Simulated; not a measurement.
An input for the program (MoS2/WS2 (heterobilayer)):

```yaml
crystal:
  lattice:
    - [3.1163843718, 0.0, 0.0]
    - [-1.5581921859, 2.6988680339, 0.0]
    - [0.0, 0.0, 41.2]
  atoms:
    - { symbol: Mo, position: [0.3333333333, 0.6666666667, 0.4284835154] }
    - { symbol: S, position: [0.6666666667, 0.3333333333, 0.4664004256] }
    - { symbol: S, position: [0.6666666667, 0.3333333333, 0.3905485319] }
    - { symbol: W, position: [0.6666666667, 0.3333333333, 0.5712424273] }
    - { symbol: S, position: [0.3333333333, 0.6666666667, 0.6094514681] }
    - { symbol: S, position: [0.3333333333, 0.6666666667, 0.5330469004] }
  periodic: [true, true, false]
kpoints:
  mp_grid: { grid: [9, 9, 1] }
hamiltonian:
  xc: pbesol
  pseudopotentials: { kind: paw, paw: { folder: "./paw" } }
scf:
  occupations: { method: fixed }
gw:
  n_empty_bands: 278
  ecut_chi: 50
  qp_bands: [v2, c2]
  qp_kpoints: band_edges
  screening: { model: contour_deformation }
```

```sh
dft run input.yaml --threads 3 --pin off --max-ram 92160MiB --backend cuda --events-out ev --progress --plain --runs-dir out --devices 1 --max-vram 13GiB
```

Q: Estimate wall time and host memory on 1 × NVIDIA H100 80GB HBM3 (shared by 6 runs) with 3 threads of AMD EPYC 7R13 (Zen 3), shared host.

It took 42 s; on shared hardware allow 21 s to 85 s. Peak host memory was 1.8 GiB. The sizes that set the cost: 6725 plane waves a state, 12 irreducible k points, 304 bands summed, 269 plane waves in the screening and 13 SCF cycles.

The screening grows as filled bands × empty bands × pairs of k points, times the square of the screening basis for the matrix.

[Paths, hosts, dates, memory and timing lines, banners, echoed tables and standing remarks are left out of the program output.]

[Logs are printed without paths, hosts, clocks, repeated set-up lines and the standing remarks that a program may print on its own settings, such as how far it seeks lower states.]

[Runs of the session that timed out or met a known fault of the program may be left out.]

[Cells called generated may have been cut or substituted from an entry of the Crystallography Open Database or the Materials Project.]

[Hosts, paths, dates, database ids (printed as entryN), source tags and the programs' standing remarks are cut or masked in the printed files.]
